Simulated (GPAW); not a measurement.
## A Rh chain with one N atom in line: relaxation, then transmission at several levels

Aim: the conductance of a Rh chain with one N atom in line after relaxation, and whether geometry, basis or functional moves it most.

Method: GPAW LCAO, PAW setups; relaxation of the junction within the symmetry of its start, lead ends held, in the first sound run; inputs show where later runs differ, in GPAW 26.7.0.

Most raw output is cut from this account.

### 1. Set-up

The cell holds 17 atoms: 16 Rh and 1 N. Cell: a = 9.000 Å, b = 9.000 Å, c = 37.983 Å, α = 90.0°, β = 90.0°, γ = 90.0°. Regions: left lead, 8 atoms (8 Rh); channel, 1 atom (1 N); right lead, 8 atoms (8 Rh). Vacuum lies along a and b. The structure is stacked along c, and the current runs across the ab planes.

### 2. Relaxing the atoms

Transmission follows bond lengths closely, so the atoms between the held lead ends are relaxed first, within whatever symmetry the start has.

Input file run.py:

```python
import json
from ase import Atoms
from ase.constraints import FixAtoms
from ase.optimize import BFGS
from gpaw import GPAW, FermiDirac

device = Atoms(
    ['Rh', 'Rh', 'Rh', 'Rh', 'Rh', 'Rh', 'Rh', 'Rh', 'N', 'Rh', 'Rh', 'Rh', 'Rh', 'Rh', 'Rh', 'Rh', 'Rh'],
    positions=[
        [4.50000, 4.50000, 1.15000],
        [4.50000, 4.50000, 3.45000],
        [4.50000, 4.50000, 5.75000],
        [4.50000, 4.50000, 8.05000],
        [4.50000, 4.50000, 10.35000],
        [4.50000, 4.50000, 12.65000],
        [4.50000, 4.50000, 14.95000],
        [4.50000, 4.50000, 17.25000],
        [4.50000, 4.50000, 18.99160],
        [4.50000, 4.50000, 20.73320],
        [4.50000, 4.50000, 23.03320],
        [4.50000, 4.50000, 25.33320],
        [4.50000, 4.50000, 27.63320],
        [4.50000, 4.50000, 29.93320],
        [4.50000, 4.50000, 32.23320],
        [4.50000, 4.50000, 34.53320],
        [4.50000, 4.50000, 36.83320]],
    cell=[[9.0, 0.0, 0.0], [0.0, 9.0, 0.0], [0.0, 0.0, 37.9832]],
    pbc=True)

device.set_constraint(FixAtoms([0, 1, 2, 3, 4, 5, 6, 10, 11, 12, 13, 14, 15, 16]))
device.calc = GPAW(mode='lcao', basis='dzp', xc='PBE', h=0.18,
                   kpts={'size': (1, 1, 2), 'gamma': True},
                   symmetry={'tolerance': 1e-3, 'extra_ids': [1, 1, 1, 1, 1, 1, 1, 0, 0, 0, 1, 1, 1, 1, 1, 1, 1]},
                   occupations=FermiDirac(0.1), maxiter=250,
                   mixer=dict(beta=0.1, nmaxold=8, weight=100.0),
                   convergence=dict(density=0.0001), txt='relax.txt')
path = []
opt = BFGS(device, maxstep=0.15)
opt.attach(lambda: path.append((device.get_potential_energy(), device.positions.tolist(), device.get_forces().tolist())))
relaxed = bool(opt.run(fmax=0.05, steps=50))
json.dump(dict(relaxed=relaxed, path=path, positions=device.positions.tolist(), moments=device.get_magnetic_moments().tolist(),
               forces=device.get_forces(apply_constraint=False).tolist()), open('result.json', 'w'))
```

Started as:

```sh
> OMP_NUM_THREADS=1 OPENBLAS_NUM_THREADS=1 python run.py
```

Wall time 8.2 min (1 thread of Arm Neoverse V1, shared host); peak memory 2 GiB.

Step by step:

```csv
step,energy less that of the first step (eV),largest force (eV/Å)
1,0.0000,0.2571
2,-0.0013,0.1624
3,-0.0022,0.0449
```

The relaxation lowered the energy of the cell by 0.00219 eV (energies extrapolated to zero smearing; the optimiser's log prints free energies). The largest force left on a free atom is 0.045 eV/Å.

### 3. Double-zeta polarised basis

The script solves lead and junction separately, takes H and S in the orbital basis, and joins semi-infinite leads through their self-energies; the dzp basis is the working standard.

This step: GPAW LCAO, PAW setups; Landauer transmission from Green's functions with principal layers (ASE), zero bias (GPAW 26.7.0).

Input file run.py:

```python
import json
import numpy as np
from ase import Atoms
from ase.transport.calculators import TransportCalculator
from gpaw import GPAW, FermiDirac
from gpaw.lcao.tools import get_lcao_hamiltonian
from scipy.linalg import eigh

# The junction with lead layers at both ends, along the third cell vector
device = Atoms(
    ['Rh', 'Rh', 'Rh', 'Rh', 'Rh', 'Rh', 'Rh', 'Rh', 'N', 'Rh', 'Rh', 'Rh', 'Rh', 'Rh', 'Rh', 'Rh', 'Rh'],
    positions=[
        [4.50000, 4.50000, 1.15000],
        [4.50000, 4.50000, 3.45000],
        [4.50000, 4.50000, 5.75000],
        [4.50000, 4.50000, 8.05000],
        [4.50000, 4.50000, 10.35000],
        [4.50000, 4.50000, 12.65000],
        [4.50000, 4.50000, 14.95000],
        [4.50000, 4.50000, 17.25997],
        [4.50000, 4.50000, 18.99160],
        [4.50000, 4.50000, 20.72323],
        [4.50000, 4.50000, 23.03320],
        [4.50000, 4.50000, 25.33320],
        [4.50000, 4.50000, 27.63320],
        [4.50000, 4.50000, 29.93320],
        [4.50000, 4.50000, 32.23320],
        [4.50000, 4.50000, 34.53320],
        [4.50000, 4.50000, 36.83320]],
    cell=[[9.0, 0.0, 0.0], [0.0, 9.0, 0.0], [0.0, 0.0, 37.9832]],
    pbc=True)

# One principal layer of the lead: the first 5 atoms of the device
lead = Atoms(
    ['Rh', 'Rh', 'Rh', 'Rh', 'Rh'],
    positions=[
        [4.50000, 4.50000, 1.15000],
        [4.50000, 4.50000, 3.45000],
        [4.50000, 4.50000, 5.75000],
        [4.50000, 4.50000, 8.05000],
        [4.50000, 4.50000, 10.35000]],
    cell=[[9.0, 0.0, 0.0], [0.0, 9.0, 0.0], [0.0, 0.0, 11.5]],
    pbc=True)

settings = dict(mode='lcao', basis='dzp', xc='PBE', h=0.18,
                occupations=FermiDirac(0.1), maxiter=250,
                mixer=dict(beta=0.1, nmaxold=8, weight=100.0),
                convergence=dict(density=0.0001))
energies = np.arange(-2, 2 + 1e-9, 0.025)
eta = 0.0001
n1, n2 = 1, 1
# k and -k transmit alike, so half of the mesh across the current serves
mesh = [(i, j) for i in range(n1) for j in range(n2) if (i, j) <= (-i % n1, -j % n2)]
weights = np.array([1 if (i, j) == (-i % n1, -j % n2) else 2 for i, j in mesh]) / (n1 * n2)

# [... helper functions left out ...]
fermi_lead = ground_state(lead, (1, 1, 10), 'lead.txt')
fermi_device = ground_state(device, (1, 1, 2), 'device.txt')
# [... loop over the mesh left out, but for ...]
        # Shift the lead onto the potential of the device's first layer
        shift = ((H[:, 0, 0] - H0[:, 0, 0]) / S0[0, 0]).real.mean()
# [...]
kT = 8.617333e-5 * 300
bias = [0.1, 0.2, 0.5, 1.0, 1.5, 2.0]
# [... integrals and printing left out ...]
```

Wall time 7.1 min (1 thread); peak memory 2.3 GiB.

Numbers from this step:

* conductance: 2.871 G₀
* largest coupling past the next principal layer: 2.07e-4 eV
* largest misfit of the first principal layer: 0.1582 eV
* shift that aligns the lead: -0.003306 eV
* basis functions of the junction: 445
* basis functions of a principal layer: 135
* transmission at the Fermi level (one spin): 2.871

One spin. Transmission, zone mean against energy, zero at the Fermi level:

```csv
energy (eV),"transmission, zone mean"
-2.000,2.64
-1.900,2.66
-1.800,2.69
-1.700,2.72
-1.600,2.75
-1.500,2.78
-1.400,2.81
-1.300,2.84
-1.200,2.88
-1.100,2.90
-1.000,2.92
-0.950,3.13
-0.900,2.92
-0.800,2.96
-0.700,2.93
-0.600,2.93
-0.500,2.92
-0.400,2.91
-0.300,2.90
-0.200,2.91
-0.100,2.91
0.000,2.87
0.100,2.84
0.200,2.79
0.300,2.72
0.400,2.63
0.500,2.52
0.600,2.36
0.700,2.16
0.800,1.86
0.900,1.21
1.000,1.00
1.100,0.800
1.200,0.940
1.300,0.997
1.325,0.998
1.400,0.976
1.500,0.906
1.600,0.824
1.700,0.746
1.800,0.678
1.900,0.623
2.000,0.577
```

Not self-consistent under bias; the bias window is split evenly. Table of current through one cell, from the zero-bias transmission by bias:

```csv
bias (V),"current through one cell, from the zero-bias transmission (μA)"
0.100,22.2
0.200,44.5
0.500,111
1.000,219
1.500,320
2.000,406
```

Table of transmission of the three most open eigenchannels by energy, zero at the Fermi level:

```csv
energy (eV),channel 1,channel 2,channel 3
-2.000,0.998,0.998,0.643
-1.900,0.998,0.998,0.667
-1.800,0.998,0.998,0.694
-1.700,0.996,0.996,0.725
-1.600,0.993,0.993,0.761
-1.500,0.988,0.988,0.801
-1.400,0.982,0.982,0.845
-1.300,0.975,0.975,0.892
-1.200,0.969,0.969,0.938
-1.100,0.978,0.962,0.962
-1.000,0.999,0.957,0.957
-0.900,0.965,0.953,0.953
-0.800,0.964,0.950,0.950
-0.700,0.967,0.948,0.948
-0.600,0.966,0.948,0.948
-0.500,0.964,0.950,0.950
-0.400,0.963,0.951,0.951
-0.300,0.965,0.952,0.952
-0.200,0.969,0.951,0.951
-0.100,0.975,0.946,0.946
0.000,0.980,0.936,0.936
0.100,0.983,0.920,0.920
0.200,0.985,0.895,0.895
0.300,0.984,0.862,0.862
0.400,0.979,0.820,0.820
0.500,0.966,0.768,0.768
0.600,0.940,0.706,0.706
0.700,0.893,0.629,0.629
0.800,0.799,0.527,0.527
0.900,0.434,0.387,0.387
1.000,0.621,0.190,0.190
1.100,0.800,5.0e-6,1.5e-8
1.200,0.940,5.1e-6,1.9e-10
1.300,0.997,5.1e-6,2.7e-11
1.400,0.976,5.1e-6,1.9e-11
1.500,0.906,5.2e-6,1.9e-11
1.600,0.824,5.2e-6,1.7e-10
1.700,0.746,5.2e-6,1.9e-11
1.800,0.678,5.3e-6,1.9e-11
1.900,0.623,5.3e-6,1.9e-11
2.000,0.577,5.3e-6,1.9e-11
```

Couplings past the next layer reach 2.1e-4 eV, small enough to drop; the matrix elements of the cell's first layer differ from the bulk lead's by up to 0.16 eV. That layer keeps its own values in the calculation, and only beyond it is the lead taken as perfect. The Fermi levels of lead and junction count from different zeros of potential, one for each periodic cell; with both set to zero, the small remaining shift is what aligns them. By hand: G = 2.871 × 77.48 μS = 222 μS, a resistance of 4.49 kΩ; at 0.1 V a linear junction would pass 22.2 μA, and the integral over the bias window gives 22.2 μA.

### 4. Single-zeta polarised basis

The second zeta is dropped, the polarisation orbitals stay.

Edit run.py of step 3 so:

```diff
@@ -44,3 +44,3 @@
 
-settings = dict(mode='lcao', basis='dzp', xc='PBE', h=0.18,
+settings = dict(mode='lcao', basis='szp(dzp)', xc='PBE', h=0.18,
                 occupations=FermiDirac(0.1), maxiter=250,
```

Wall time 4.6 min (1 thread); peak memory 2.2 GiB.

Numbers from this step:

```
conductance                                    : 2.850 G₀
largest coupling past the next principal layer : 2.08e-4 eV
largest misfit of the first principal layer    : 0.1625 eV
shift that aligns the lead                     : -0.003565 eV
basis functions of the junction                : 249
basis functions of a principal layer           : 75
transmission at the Fermi level (one spin)     : 2.850
```

One spin. Table of transmission, zone mean by energy, zero at the Fermi level:

```csv
energy (eV),"transmission, zone mean"
-2.000,2.65
-1.800,2.69
-1.600,2.74
-1.400,2.80
-1.200,2.86
-1.000,2.89
-0.825,2.94
-0.800,2.93
-0.600,2.87
-0.400,2.86
-0.200,2.87
0.000,2.85
0.200,2.78
0.400,2.61
0.600,2.33
0.800,1.77
1.000,0.963
1.200,0.965
1.275,0.998
1.400,0.945
1.600,0.762
1.800,0.613
2.000,0.517
```

Not self-consistent under bias; the bias window is split evenly. Current through one cell, from the zero-bias transmission against bias:

```csv
bias (V),"current through one cell, from the zero-bias transmission (μA)"
0.100,22.1
0.200,44.2
0.500,110
1.000,216
1.500,316
2.000,399
```

Table of transmission of the three most open eigenchannels by energy, zero at the Fermi level:

```csv
energy (eV),channel 1,channel 2,channel 3
-2.000,0.997,0.997,0.654
-1.900,0.995,0.995,0.679
-1.800,0.992,0.992,0.709
-1.700,0.988,0.988,0.742
-1.600,0.982,0.982,0.780
-1.500,0.975,0.975,0.821
-1.400,0.967,0.967,0.865
-1.300,0.960,0.960,0.910
-1.200,0.953,0.953,0.952
-1.100,0.986,0.947,0.947
-1.000,0.998,0.942,0.942
-0.900,0.954,0.938,0.938
-0.800,0.947,0.936,0.936
-0.700,0.944,0.936,0.936
-0.600,0.942,0.938,0.938
-0.500,0.941,0.941,0.939
-0.400,0.945,0.945,0.937
-0.300,0.948,0.948,0.941
-0.200,0.948,0.948,0.948
-0.100,0.957,0.945,0.945
0.000,0.966,0.936,0.936
0.100,0.973,0.919,0.919
0.200,0.977,0.895,0.895
0.300,0.976,0.861,0.861
0.400,0.967,0.817,0.817
0.500,0.949,0.765,0.765
0.600,0.915,0.702,0.702
0.700,0.855,0.623,0.623
0.800,0.732,0.518,0.518
0.900,0.452,0.371,0.371
1.000,0.642,0.161,0.161
1.100,0.832,3.3e-7,5.5e-9
1.200,0.965,3.3e-7,1.3e-10
1.300,0.997,3.3e-7,2.3e-11
1.400,0.945,3.4e-7,1.2e-11
1.500,0.855,3.4e-7,3.3e-11
1.600,0.762,3.4e-7,8.8e-12
1.700,0.680,3.4e-7,0
1.800,0.613,3.5e-7,0
1.900,0.560,3.5e-7,0
2.000,0.517,3.5e-7,0
```

The conductance, 2.85 G₀, lies 0.7 % below that of the dzp run.

### 5. Minimal basis

The minimal basis is the cheapest rung: no second zeta and no polarisation.

Edit run.py of step 4 so:

```diff
@@ -44,3 +44,3 @@
 
-settings = dict(mode='lcao', basis='szp(dzp)', xc='PBE', h=0.18,
+settings = dict(mode='lcao', basis='sz(dzp)', xc='PBE', h=0.18,
                 occupations=FermiDirac(0.1), maxiter=250,
```

The job ended after 3.1 min (1 thread; peak memory 2.1 GiB).

Numbers from this step:

| Quantity | Value |
| --- | --- |
| conductance | 2.874 G₀ |
| largest coupling past the next principal layer | 2.07e-4 eV |
| largest misfit of the first principal layer | 0.09900 eV |
| shift that aligns the lead | -0.002049 eV |
| basis functions of the junction | 196 |
| basis functions of a principal layer | 60 |
| transmission at the Fermi level (one spin) | 2.874 |

The conductance equals that of the dzp run to 0.2 %.

### 6. LDA in the dzp basis: xc = "LDA"

Back in the dzp basis, the functional changes from PBE to LDA, to set the spread between functionals beside that between bases.

Edit run.py of step 5 so:

```diff
@@ -44,3 +44,3 @@
 
-settings = dict(mode='lcao', basis='sz(dzp)', xc='PBE', h=0.18,
+settings = dict(mode='lcao', basis='dzp', xc='LDA', h=0.18,
                 occupations=FermiDirac(0.1), maxiter=250,
```

It took 5.7 min on 1 thread; peak memory 2.3 GiB.

This step gave:

```yaml
largest_coupling_past_the_next_principal_layer: 2.18e-4 eV
largest_misfit_of_the_first_principal_layer: 0.1560 eV
shift_that_aligns_the_lead: -0.001971 eV
basis_functions_of_the_junction: 445
basis_functions_of_a_principal_layer: 135
transmission_at_the_fermi_level_one_spin: 2.872
```

The conductance equals that of the dzp run to 0.2 %.

### 7. The structure as built: geometry = "as built"

The dzp basis with PBE on the structure as first built shows what the relaxation was worth.

Edit run.py of step 6 so:

```diff
@@ -19,5 +19,5 @@
         [4.50000, 4.50000, 14.95000],
-        [4.50000, 4.50000, 17.25997],
+        [4.50000, 4.50000, 17.25000],
         [4.50000, 4.50000, 18.99160],
-        [4.50000, 4.50000, 20.72323],
+        [4.50000, 4.50000, 20.73320],
         [4.50000, 4.50000, 23.03320],
@@ -44,3 +44,3 @@
 
-settings = dict(mode='lcao', basis='dzp', xc='LDA', h=0.18,
+settings = dict(mode='lcao', basis='dzp', xc='PBE', h=0.18,
                 occupations=FermiDirac(0.1), maxiter=250,
```

The job ended after 6.4 min (1 thread; peak memory 2.3 GiB).

Numbers from this step:

| Quantity | Value |
| --- | --- |
| conductance | 2.905 G₀ |
| largest coupling past the next principal layer | 2.07e-4 eV |
| largest misfit of the first principal layer | 0.1505 eV |
| shift that aligns the lead | -0.003661 eV |
| transmission at the Fermi level (one spin) | 2.904 |

One spin. The transmission, zone mean by energy, zero at the Fermi level:

```csv
energy (eV),"transmission, zone mean"
-2.000,2.65
-1.900,2.68
-1.800,2.70
-1.700,2.73
-1.600,2.76
-1.500,2.79
-1.400,2.83
-1.300,2.86
-1.200,2.90
-1.100,2.93
-1.000,2.95
-0.950,3.16
-0.900,2.96
-0.800,2.98
-0.700,2.96
-0.600,2.96
-0.500,2.96
-0.400,2.95
-0.300,2.94
-0.200,2.95
-0.100,2.94
0.000,2.90
0.100,2.88
0.200,2.83
0.300,2.77
0.400,2.68
0.500,2.57
0.600,2.42
0.700,2.22
0.800,1.92
0.900,1.24
1.000,1.03
1.100,0.823
1.200,0.956
1.300,0.998
1.400,0.962
1.500,0.882
1.600,0.796
1.700,0.718
1.800,0.652
1.900,0.598
2.000,0.555
```

The conductance, 2.90 G₀, lies 1.2 % above that of the dzp run.

### 8. All levels side by side

Times are for 1 thread of Arm Neoverse V1, shared host. The series side by side:

```csv
no.,run,conductance (G₀),time,memory (GiB)
1,dzp,2.871,7.1 min,2.3
2,szp,2.850,4.6 min,2.2
3,sz,2.874,3.1 min,2.1
4,dzp LDA,2.874,5.7 min,2.3
5,asbuilt,2.905,6.4 min,2.3
```

### 9. Comparison

The curves are compared point by point over the common energies.

This step: comparison of transmission and cost over codes, levels and geometry (GPAW 26.7.0).

Ladder, by row:

```csv
step,code,T at the Fermi level (sum over the listed spins),conductance (G0),r.m.s. T(E) from the first,wall time (s),peak memory (GiB),threads
dzp,GPAW,2.871,2.871,0,427.4,2.28,1
szp,GPAW,2.85,2.85,0.0489,279,2.17,1
sz,GPAW,2.874,2.874,0.05711,187.7,2.08,1
dzp-LDA,GPAW,2.872,2.874,0.04423,344.7,2.27,1
asbuilt,GPAW,2.904,2.905,0.03324,381.1,2.27,1
```

(Part 1 of 2 ends here.)

[Logs are printed without paths, hosts, clocks, repeated set-up lines and the standing remarks that a program may print on its own settings, such as how far it seeks lower states.]

[Hosts, paths, dates, database ids (printed as entryN), source tags and the programs' standing remarks are cut or masked in the printed files.]
